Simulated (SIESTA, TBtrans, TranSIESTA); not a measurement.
# Transport through Pb(111) with the stacking steps - + + -, part 2 of 5

A study of how the conductance of Pb(111) with the stacking steps - + + - changes with the level of theory. The current runs along the third cell vector; the first and last atoms are layers of the leads.

SIESTA 5.4.2, TranSIESTA 5.4.2 and TBtrans 5.4.2; PBE, numerical atomic orbitals (DZP), PseudoDojo norm-conserving files converted to PSML; other levels are named step by step (the session's first sound run).

So far. Step 2 (Bulk run of the lead): SIESTA lists orbital radii in bohr. The longest on the lead's atoms, 7.64 bohr, is 4.04 Å, so two such orbitals overlap up to 8.09 Å; the nearest atoms of layers two apart are 11.80 Å apart. The projectors of the pseudopotentials let the Hamiltonian reach a little farther than the overlap. Step 3 (Self-consistent junction, 0 V, case PBE, DZP): The open region is not held to a fixed charge; it ends 1.5e-4 electron over neutrality, which is small.

**4. Transmission at zero bias, case PBE, DZP**

This step: PBE, numerical atomic orbitals (DZP), PseudoDojo norm-conserving files converted to PSML; open system by non-equilibrium Green functions (TBtrans 5.4.2).

T(E) comes from the Green function of the saved Hamiltonian with both leads attached, energy by energy.

TBT.fdf reads:

```
TS.Voltage 0 eV
%block TBT.k
  14 0 0 0.0
  0 14 0 0.0
  0 0 1 0.0
%endblock TBT.k
%block TBT.Contour.line
  from -1.02 eV to 1.02 eV
  delta 0.04 eV
  method mid-rule
%endblock TBT.Contour.line
TBT.T.Bulk true
TBT.DOS.Gf true
TBT.T.Eig 0
TBT.Elecs.Eta 0.0001 eV
%include DEV.fdf
```

Launch:

```console
$ OMP_NUM_THREADS=1 mpirun -n 4 tbtrans TBT.fdf > dzp.tbt0.out
```

Log:

```text
[set-up: chosen lines alone; mixer, timer, moment and ruler lines and repeats of a warning are left out throughout]
                           *  WELCOME TO TBtrans  *
reinit: Reading from file TBT.fdf
reinit: System Label: DEV
tbt: Number of transport k-points = 100
tbt: Electronic temperature (reference)             =  300.0000 K
tbt: No applied bias
tbt:           >> Electrodes <<
tbt: >> Left
tbt:   Chemical shift                               =    0.000000 eV
tbt:   Electronic temperature                       =  300.000000 K
tbt:   Electrode self-energy imaginary Eta          =  0.1000E-03 eV
tbt: >> Right
tbt:   Chemical shift                               =    0.000000 eV
tbt:   Electronic temperature                       =  300.000000 K
tbt:   Electrode self-energy imaginary Eta          =  0.1000E-03 eV
ts:              >> TBtrans contour <<
 Left principal cell is perfect!
 Right principal cell is perfect!
Region (10): [A]-device
  [ 4 -- 13 ]
  [ 1 -- 3 ]
  [ 4 -- 5 ]
  [ 14 -- 16 ]
  [ 12 -- 13 ]
Region (6): [TRI] device region
tbt: [memory] sum of electrode and sparse: 5.883 MB
tbt: Estimated file size of DEV.TBT.nc: 5.669 MB
[...]
Currents (ensure entire Fermi function window):
Left -> Right, V [V] / I [A]:  0.00000     V /  0.00000     A
Left -> Right, V [V] / P [W]:  0.00000     V /  0.00000     W
```

Wall time 47 s (4 MPI ranks of Arm Neoverse N1, shared host); peak memory 0.18 GiB.

This step gave:

- transmission at the Fermi level: 1.062
- open channels of the lead: 1.229
- conductance: 1.038 G₀
- conductance per area: 7.34e14 S/m²

One spin. Transmission against energy, zero at the Fermi level:

```
energy (eV)  transmission
     -1.000         0.926
     -0.920         0.935
     -0.800         0.956
     -0.720         0.946
     -0.600          1.00
     -0.520          1.04
     -0.440          1.04
     -0.320         0.999
     -0.240          1.00
     -0.200          1.02
     -0.160          1.00
     -0.040         0.995
      0.000          1.06
      0.040          1.06
      0.160          1.02
      0.240          1.02
      0.320          1.03
      0.440          1.01
      0.520          1.04
      0.600         0.976
      0.720         0.911
      0.800         0.983
      0.920          1.09
      1.000          1.13
```

At the mean Fermi level; k in fractions of b1, b2. Transmission by k, the first 40 of 100 rows:

```
      k1         k2    weight         t
 -0.4286  -4.38e-18    0.0102    0.9997
 -0.3571   3.06e-17    0.0102     1.755
 -0.2857  -3.45e-18    0.0102     1.927
 -0.2143  -2.19e-18    0.0102    0.9999
 -0.1429  -1.73e-18    0.0102    0.9999
-0.07143  -8.63e-19    0.0102    0.9999
       0          0  0.005102    0.9999
     0.5  -2.40e-18  0.005102  3.51e-10
 -0.4286    0.07143    0.0102    0.9149
 -0.3571    0.07143    0.0102      0.99
 -0.2857    0.07143    0.0102     1.941
 -0.2143    0.07143    0.0102     0.676
 -0.1429    0.07143    0.0102    0.9999
-0.07143    0.07143    0.0102    0.9999
       0    0.07143    0.0102    0.9999
 0.07143    0.07143    0.0102    0.9999
  0.1429    0.07143    0.0102    0.9999
  0.2143    0.07143    0.0102    0.9999
  0.2857    0.07143    0.0102    0.6761
  0.3571    0.07143    0.0102     1.941
  0.4286    0.07143    0.0102      0.99
     0.5    0.07143    0.0102    0.9149
 -0.4286     0.1429    0.0102   2.76e-9
 -0.3571     0.1429    0.0102    0.9879
 -0.2857     0.1429    0.0102    0.9828
 -0.2143     0.1429    0.0102      1.81
 -0.1429     0.1429    0.0102    0.9998
-0.07143     0.1429    0.0102    0.9999
       0     0.1429    0.0102    0.9999
 0.07143     0.1429    0.0102    0.9999
  0.1429     0.1429    0.0102    0.9999
  0.2143     0.1429    0.0102    0.9999
  0.2857     0.1429    0.0102    0.9998
  0.3571     0.1429    0.0102      1.81
  0.4286     0.1429    0.0102    0.9828
     0.5     0.1429    0.0102    0.9879
 -0.4286     0.2143    0.0102      1.25
 -0.3571     0.2143    0.0102      1.25
 -0.2857     0.2143    0.0102    0.9821
 -0.2143     0.2143    0.0102    0.8376
```

Mulliken DOS an atom, one spin over height of the atomic layer and energy from the Fermi level.

Values in states/eV, 22 rows by 10 columns, each cell a mean:
```
0.359 0.325 0.303 0.301 0.315 0.302 0.305 0.327 0.357 0.327
0.332 0.310 0.271 0.274 0.295 0.274 0.272 0.310 0.334 0.294
0.311 0.303 0.293 0.321 0.329 0.322 0.293 0.303 0.312 0.296
0.288 0.279 0.292 0.302 0.272 0.301 0.291 0.278 0.284 0.298
0.295 0.326 0.384 0.354 0.296 0.352 0.380 0.324 0.289 0.322
0.288 0.266 0.277 0.285 0.245 0.286 0.279 0.267 0.290 0.338
0.262 0.264 0.284 0.279 0.242 0.279 0.284 0.264 0.260 0.286
0.246 0.240 0.278 0.255 0.255 0.255 0.278 0.240 0.244 0.243
0.209 0.230 0.231 0.222 0.230 0.221 0.231 0.230 0.205 0.215
0.217 0.235 0.236 0.221 0.229 0.220 0.236 0.234 0.213 0.238
0.240 0.241 0.270 0.273 0.249 0.273 0.270 0.241 0.235 0.256
0.246 0.252 0.307 0.321 0.290 0.321 0.308 0.252 0.246 0.233
0.228 0.237 0.240 0.238 0.263 0.239 0.239 0.237 0.231 0.217
0.205 0.227 0.217 0.223 0.262 0.223 0.216 0.227 0.209 0.210
0.242 0.263 0.253 0.255 0.241 0.254 0.252 0.263 0.242 0.249
0.281 0.292 0.285 0.266 0.286 0.267 0.285 0.292 0.286 0.289
0.294 0.304 0.298 0.257 0.276 0.256 0.298 0.303 0.304 0.325
0.300 0.317 0.298 0.260 0.290 0.260 0.299 0.316 0.312 0.333
0.265 0.276 0.273 0.266 0.278 0.266 0.274 0.277 0.274 0.263
0.194 0.209 0.220 0.246 0.253 0.246 0.220 0.209 0.201 0.189
0.193 0.216 0.208 0.218 0.230 0.219 0.208 0.216 0.203 0.188
0.187 0.210 0.193 0.201 0.224 0.201 0.193 0.210 0.199 0.187
```
Columns: height of the atomic layer (Å) from 10.2 to 36.3; rows upwards: energy from the Fermi level (eV) from -1 to 1.

One spin. Table of open channels of the lead by energy, zero at the Fermi level:

```
energy (eV)  open channels of the lead
     -1.000                       1.05
     -0.960                       1.05
     -0.880                       1.05
     -0.840                       1.05
     -0.800                       1.05
     -0.720                       1.14
     -0.680                       1.20
     -0.640                       1.23
     -0.560                       1.29
     -0.520                       1.29
     -0.440                       1.26
     -0.400                       1.26
     -0.360                       1.26
     -0.280                       1.11
     -0.240                       1.17
     -0.200                       1.17
     -0.120                       1.23
     -0.080                       1.23
     -0.040                       1.23
      0.000                       1.23
      0.040                       1.29
      0.080                       1.29
      0.120                       1.26
      0.200                       1.26
      0.240                       1.26
      0.280                       1.26
      0.360                       1.35
      0.400                       1.35
      0.440                       1.38
      0.520                       1.44
      0.560                       1.44
      0.640                       1.38
      0.680                       1.32
      0.720                       1.32
      0.800                       1.41
      0.840                       1.41
      0.880                       1.47
      0.960                       1.54
      1.000                       1.54
```

One spin; device region. Table of density of states, device by energy, zero at the Fermi level; read off at these points:

energy (eV), density of states, device (states/eV) and a bar from the least value:
```
   -1.000       1.91 
   -0.920       1.99 #
   -0.880       2.15 ####
   -0.800       2.15 ####
   -0.720       2.51 ##########
   -0.640       3.04 ##################
   -0.600       3.04 ##################
   -0.520       2.73 #############
   -0.480       3.16 ####################
   -0.440       2.68 ############
   -0.400       2.94 #################
   -0.360       2.83 ###############
   -0.320       2.46 #########
   -0.240       2.22 #####
   -0.160       2.23 #####
   -0.120       2.45 #########
   -0.040       2.73 #############
    0.000       2.85 ###############
    0.040       2.50 ##########
    0.120       2.31 ######
    0.160       2.23 #####
    0.240       2.22 #####
    0.320       2.56 ##########
    0.360       2.72 #############
    0.440       2.74 #############
    0.520       2.76 ##############
    0.600       3.77 ##############################
    0.640       2.81 ###############
    0.720       3.14 ####################
    0.800       3.20 #####################
    0.880       2.94 #################
    0.920       3.00 ##################
    1.000       3.41 ########################
```

The conductance is 1.04 G0. By hand: With G0 = 2e²/h = 77.48 µS, G = 1.04 × 77.48 µS = 80.4 µS, a resistance of 12.4 kΩ a cell. Per area that is a resistance of 0.00136 Ω µm², or 0.229 fΩ m² once the contact resistance of the lead's 1.248 channels (thermal mean) is taken off.

**5. Self-consistent junction, 0 V, case basis TZP, energy shift 0.002 Ry**

This step: PBE, numerical atomic orbitals (TZP), PseudoDojo norm-conserving files converted to PSML; open system by non-equilibrium Green functions (TranSIESTA 5.4.2).

Changed here: basis TZP, energy shift 0.002 Ry. A smaller basis is cheaper as a rule and a larger one more complete; the conductance shows what that is worth. The electrode was run again at this level first.

DEV.fdf reads:

```
SystemLabel DEV
NumberOfAtoms 16
NumberOfSpecies 1
%block ChemicalSpeciesLabel
  1 82 Pb
%endblock ChemicalSpeciesLabel
LatticeConstant 1.0 Ang
%block LatticeVectors
  3.556747 0.000000 0.000000
  1.778374 3.080233 0.000000
  0.000000 0.000000 46.465150
%endblock LatticeVectors
AtomicCoordinatesFormat Ang
%block AtomicCoordinatesAndAtomicSpecies
  0.000000 0.000000 1.452036 1
  1.778374 1.026744 4.356108 1
  3.556747 2.053489 7.260180 1
  0.000000 0.000000 10.164251 1
  1.778374 1.026744 13.068323 1
  3.556747 2.053489 15.972395 1
  1.778374 1.026744 18.876467 1
  3.556747 2.053489 21.780539 1
  0.000000 0.000000 24.684611 1
  3.556747 2.053489 27.588683 1
  0.000000 0.000000 30.492754 1
  1.778374 1.026744 33.396826 1
  3.556747 2.053489 36.300898 1
  0.000000 0.000000 39.204970 1
  1.778374 1.026744 42.109042 1
  3.556747 2.053489 45.013114 1
%endblock AtomicCoordinatesAndAtomicSpecies
XC.Functional GGA
XC.Authors PBE
PAO.BasisSize TZP
PAO.EnergyShift 0.002 Ry
PAO.SplitNorm 0.15
Mesh.Cutoff 250 Ry
ElectronicTemperature 300 K
Spin non-polarized
MaxSCFIterations 200
SCF.MustConverge true
SCF.DM.Tolerance 0.002
SCF.H.Tolerance 0.03 eV
TS.SCF.DM.Tolerance 0.0001
TS.SCF.H.Tolerance 2.205e-04 Ry
SCF.Mixer.Method Pulay
SCF.Mixer.Weight 0.05
SCF.Mixer.History 10
WriteMullikenPop 1
%block kgrid.MonkhorstPack
  8 0 0 0.0
  0 8 0 0.0
  0 0 2 0.0
%endblock kgrid.MonkhorstPack
%block TS.Elecs
  Left
  Right
%endblock TS.Elecs
%block TS.Elec.Left
  HS ELEC.TSHS
  DM-init bulk
  chemical-potential Left
  semi-inf-direction -A3
  electrode-position 1
  bulk true
  Eta 0.0001 eV
  Out-of-core true
  tbt.Out-of-core false
%endblock TS.Elec.Left
%block TS.Elec.Right
  HS ELEC.TSHS
  DM-init bulk
  chemical-potential Right
  semi-inf-direction +A3
  electrode-position end -1
  bulk true
  Eta 0.0001 eV
  Out-of-core true
  tbt.Out-of-core false
%endblock TS.Elec.Right
%block TS.ChemPots
  Left
  Right
%endblock TS.ChemPots
%block TS.ChemPot.Left
  mu V/2
  contour.eq
    begin
      C-Left
      T-Left
    end
%endblock TS.ChemPot.Left
%block TS.Contour.C-Left
  part circle
  from -40.0 eV + V/2 to -10 kT + V/2
  points 25
  method g-legendre
%endblock TS.Contour.C-Left
%block TS.Contour.T-Left
  part tail
  from prev to inf
  points 10
  method g-fermi
%endblock TS.Contour.T-Left
%block TS.ChemPot.Right
  mu -V/2
  contour.eq
    begin
      C-Right
      T-Right
    end
%endblock TS.ChemPot.Right
%block TS.Contour.C-Right
  part circle
  from -40.0 eV - V/2 to -10 kT - V/2
  points 25
  method g-legendre
%endblock TS.Contour.C-Right
%block TS.Contour.T-Right
  part tail
  from prev to inf
  points 10
  method g-fermi
%endblock TS.Contour.T-Right
TS.Elecs.Neglect.Principal true
TS.Contours.Eq.Pole 2.5 eV
%block TS.Contours.nEq
  neq
%endblock TS.Contours.nEq
%block TS.Contour.nEq.neq
  part line
  from -|V|/2 - 5 kT to |V|/2 + 5 kT
  delta 0.02 eV
  method mid-rule
%endblock TS.Contour.nEq.neq
Diag.ParallelOverK true
SaveElectrostaticPotential true
DM.UseSaveDM true
SolutionMethod transiesta
TS.Voltage 0 eV
TS.SCF.dQ.Converge false
TS.Contours.nEq.Eta 0.005 eV
```

Launch:

```console
$ OMP_NUM_THREADS=1 mpirun -n 4 siesta DEV.fdf > long.scf0.out
```

Log:

```text
[...]
initatomlists: Number of atoms, orbitals, and projectors:     16   352   288
siesta: k-grid: Number of k-points = 77
ts: Voltage                                         =    0.0000 Volts
Attempting to read DM, EDM from TSDE file... Failed...
Attempting to read DM from file... Failed...
InitMesh: MESH = 30 x 30 x 450 = 405000
[...]
iscf     Eharris(eV)        E_KS(eV)     FreeEng(eV)     dDmax    Ef(eV) dHmax(eV)
[...]
ts-scf:   27   -33914.335900   -33914.334549   -33914.334549  0.000064 -4.462954  0.003405
[...]
ts-scf:   29   -33914.330730   -33914.332356   -33914.332356  0.000107 -4.462954  0.003752
ts-q:   139.561    41.558     0.440    41.558     0.441 -0.302E-03
ts-scf:   30   -33914.334669   -33914.333501   -33914.333501  0.000057 -4.462954  0.000814
[...]
SCF Convergence by DM+H criterion
max |DM_out - DM_in|         :     0.0000566548
max |H_out - H_in|      (eV) :     0.0008140793
     Q(TS) - Q(dev)          :    -0.0003017510
SCF cycle converged after 30 iterations
Total charge                  [Q]  :    223.99970
Excess charge                [dQ]  : -3.01751E-04
siesta:         Total =  -30640.140955
siesta:         Fermi =      -4.462954
Job completed
```

Run time: 11 min. Hardware: 4 MPI ranks; peak memory 1.6 GiB.

The open region is not held to a fixed charge; it ends 3.0e-4 electron under neutrality, which is small.

**6. T(E) at 0 V, case basis TZP, energy shift 0.002 Ry**

This step: PBE, numerical atomic orbitals (TZP), PseudoDojo norm-conserving files converted to PSML; open system by non-equilibrium Green functions (TBtrans 5.4.2).

TBT.fdf is that of step 4.

Launch:

```console
$ OMP_NUM_THREADS=1 mpirun -n 4 tbtrans TBT.fdf > long.tbt0.out
```

Log:

```text
[set-up: chosen lines alone; mixer, timer, moment and ruler lines and repeats of a warning are left out throughout]
                           *  WELCOME TO TBtrans  *
reinit: Reading from file TBT.fdf
reinit: System Label: DEV
tbt: Number of transport k-points = 100
tbt: Electronic temperature (reference)             =  300.0000 K
tbt: No applied bias
tbt:           >> Electrodes <<
tbt: >> Left
tbt:   Chemical shift                               =    0.000000 eV
tbt:   Electronic temperature                       =  300.000000 K
[...]
Overlap          :  S(64,11372)|@R=2 =   0.00
 Right principal cell is extending out with 384 elements:
    Atom 1 connects with atom 3
    Orbital 20 connects with orbital 64
    Hamiltonian value: |H(20,21382)|@R=-2 =  0.930E-15 eV
    Overlap          :  S(20,21382)|@R=-2 =   0.00
Region (10): [A]-device
  [ 4 -- 13 ]
  [ 1 -- 3 ]
  [ 4 -- 7 ]
  [ 14 -- 16 ]
  [ 10 -- 13 ]
Region (3): [TRI] device region
tbt: [memory] sum of electrode and sparse: 22.028 MB
tbt: Estimated file size of DEV.TBT.nc: 6.916 MB
[...]
Currents (ensure entire Fermi function window):
Left -> Right, V [V] / I [A]:  0.00000     V /  0.00000     A
Left -> Right, V [V] / P [W]:  0.00000     V /  0.00000     W
```

It took 95 s on 4 MPI ranks; peak memory 0.25 GiB.

One spin. Table of transmission by energy, zero at the Fermi level:

```
energy (eV)  transmission
     -1.000         0.921
     -0.920         0.929
     -0.880         0.935
     -0.800         0.954
     -0.720         0.934
     -0.640         0.969
     -0.600         0.965
     -0.520          1.03
     -0.440          1.03
     -0.360          1.02
     -0.320         0.998
     -0.240         0.981
     -0.160          1.00
     -0.120         0.984
     -0.040         0.985
      0.000          1.04
      0.040          1.06
      0.120          1.03
      0.160          1.03
      0.240          1.01
      0.320          1.02
      0.360          1.03
      0.440          1.01
      0.520          1.03
      0.600         0.958
      0.640         0.939
      0.720         0.913
      0.800         0.986
      0.880          1.07
      0.920          1.09
      0.960          1.11
      1.000          1.08
```

The conductance is 1.02 G0, 1.3 % under that of the case PBE, DZP. Per area that is a resistance of 0.00138 Ω µm², or 0.244 fΩ m² once the contact resistance of the lead's 1.245 channels (thermal mean) is taken off.

**7. Self-consistent junction, 0 V, case basis SZ**

This step: PBE, numerical atomic orbitals (SZ), PseudoDojo norm-conserving files converted to PSML; open system by non-equilibrium Green functions (TranSIESTA 5.4.2).

Changed here: basis SZ. A smaller basis is cheaper as a rule and a larger one more complete; the conductance shows what that is worth. The electrode was run again at this level first.

DEV.fdf, as its differences from that of step 5:

```diff
@@ -33,4 +33,4 @@
 XC.Authors PBE
-PAO.BasisSize TZP
-PAO.EnergyShift 0.002 Ry
+PAO.BasisSize SZ
+PAO.EnergyShift 0.01 Ry
 PAO.SplitNorm 0.15
```

Launch:

```console
$ OMP_NUM_THREADS=1 mpirun -n 4 siesta DEV.fdf > sz.scf0.out
```

Log:

```text
[...]
initatomlists: Number of atoms, orbitals, and projectors:     16   144   288
siesta: k-grid: Number of k-points = 77
ts: Voltage                                         =    0.0000 Volts
Attempting to read DM, EDM from TSDE file... Failed...
Attempting to read DM from file... Failed...
InitMesh: MESH = 30 x 30 x 450 = 405000
[...]
iscf     Eharris(eV)        E_KS(eV)     FreeEng(eV)     dDmax    Ef(eV) dHmax(eV)
[...]
ts-scf:   10   -33960.888482   -33960.883991   -33960.883991  0.000212 -3.114230  0.045512
[...]
ts-scf:   12   -33960.876546   -33960.879155   -33960.879155  0.000058 -3.114230  0.058743
ts-q:   139.638    41.634     0.365    41.634     0.363 -0.237E-03
ts-scf:   13   -33960.885429   -33960.882220   -33960.882220  0.000074 -3.114230  0.001635
[...]
SCF Convergence by DM+H criterion
max |DM_out - DM_in|         :     0.0000735271
max |H_out - H_in|      (eV) :     0.0016352739
     Q(TS) - Q(dev)          :    -0.0002374089
SCF cycle converged after 13 iterations
Total charge                  [Q]  :    223.99976
Excess charge                [dQ]  : -2.37409E-04
siesta:         Total =  -30613.651123
siesta:         Fermi =      -3.114230
Job completed
```

Wall time 28 s (4 MPI ranks); peak memory 0.73 GiB.

The open region is not held to a fixed charge; it ends 2.4e-4 electron under neutrality, which is small.

(Continued in part 3 of 5.)

[Logs are printed without paths, hosts, clocks, repeated set-up lines and the standing remarks that a program may print on its own settings, such as how far it seeks lower states.]

[Hosts, paths, dates, database ids (printed as entryN), source tags and the programs' standing remarks are cut or masked in the printed files.]

[The hand estimate by Mott's formula is printed only where it lies within 25 % of the full integral.]
